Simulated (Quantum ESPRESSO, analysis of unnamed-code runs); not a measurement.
Computed results, one entry a study.

**AlP (F-43m):C_P (−1), modes by finite differences (Quantum ESPRESSO)**

The cell holds 128 atoms: 64 Al, 63 P and 1 C. Cell: a = 15.365 Å, b = 15.365 Å, c = 15.365 Å, α = 60.0°, β = 60.0°, γ = 60.0°. It derives from AlP. Nearest the centre at fractional (0.312, 0.562, 0.562): C54 at 0.00 Å, Al55 at 1.99 Å, Al85 at 1.99 Å, Al61 at 1.99 Å, Al53 at 2.00 Å, P56 at 3.76 Å, P48 at 3.76 Å, P86 at 3.76 Å. The cell carries charge −1.

```
method               : Quantum ESPRESSO plane-wave DFT, LDA, GBRV 1.5 LDA potentials; relaxation of all atoms of a defect supercell at fixed charge in a uniform background (and 2 further levels or steps)
program              : Quantum ESPRESSO 7.5 and analysis of the unnamed code runs 0.2.0
settings of one run  : cutoff 612.256 eV, 264 bands, valence P: 5.0, C: 4.0, Al: 3.0 e, potential kinds P: us, C: us, Al: us, LDA form PZ81
cost                 : 31 runs, 3 h in all on 4 MPI ranks of Arm Neoverse V1, shared host (the runs of this entry)
notes                : The cell carries charge −1 in a uniform background. The program’s warnings: negative rho. Limits: harmonic modes at zero temperature, one cell at the zone centre, and LDA’s own bond lengths, which move frequencies by a few per cent; hydrogen in a bridge or a short hydrogen bond is strongly anharmonic, and modes on the outer displaced atoms depend on the cut.
atoms displaced      : 5
highest modes        : 645 (3 modes), 423, 328 (3 modes), 322 (2 modes) cm⁻¹
highest mode lies on : C54, share 0.82
```

The highest mode lies at 645 cm⁻¹, with a share of 0.82 on C54. In the relaxed cell the nearest neighbours of C54 are Al55 at 1.99 Å, Al61 at 1.99 Å and Al85 at 1.99 Å.

[Logs are printed without paths, hosts, clocks, repeated set-up lines and the standing remarks that a program may print on its own settings, such as how far it seeks lower states.]

[Hosts, paths, dates, database ids (printed as entryN), source tags and the programs' standing remarks are cut or masked in the printed files.]
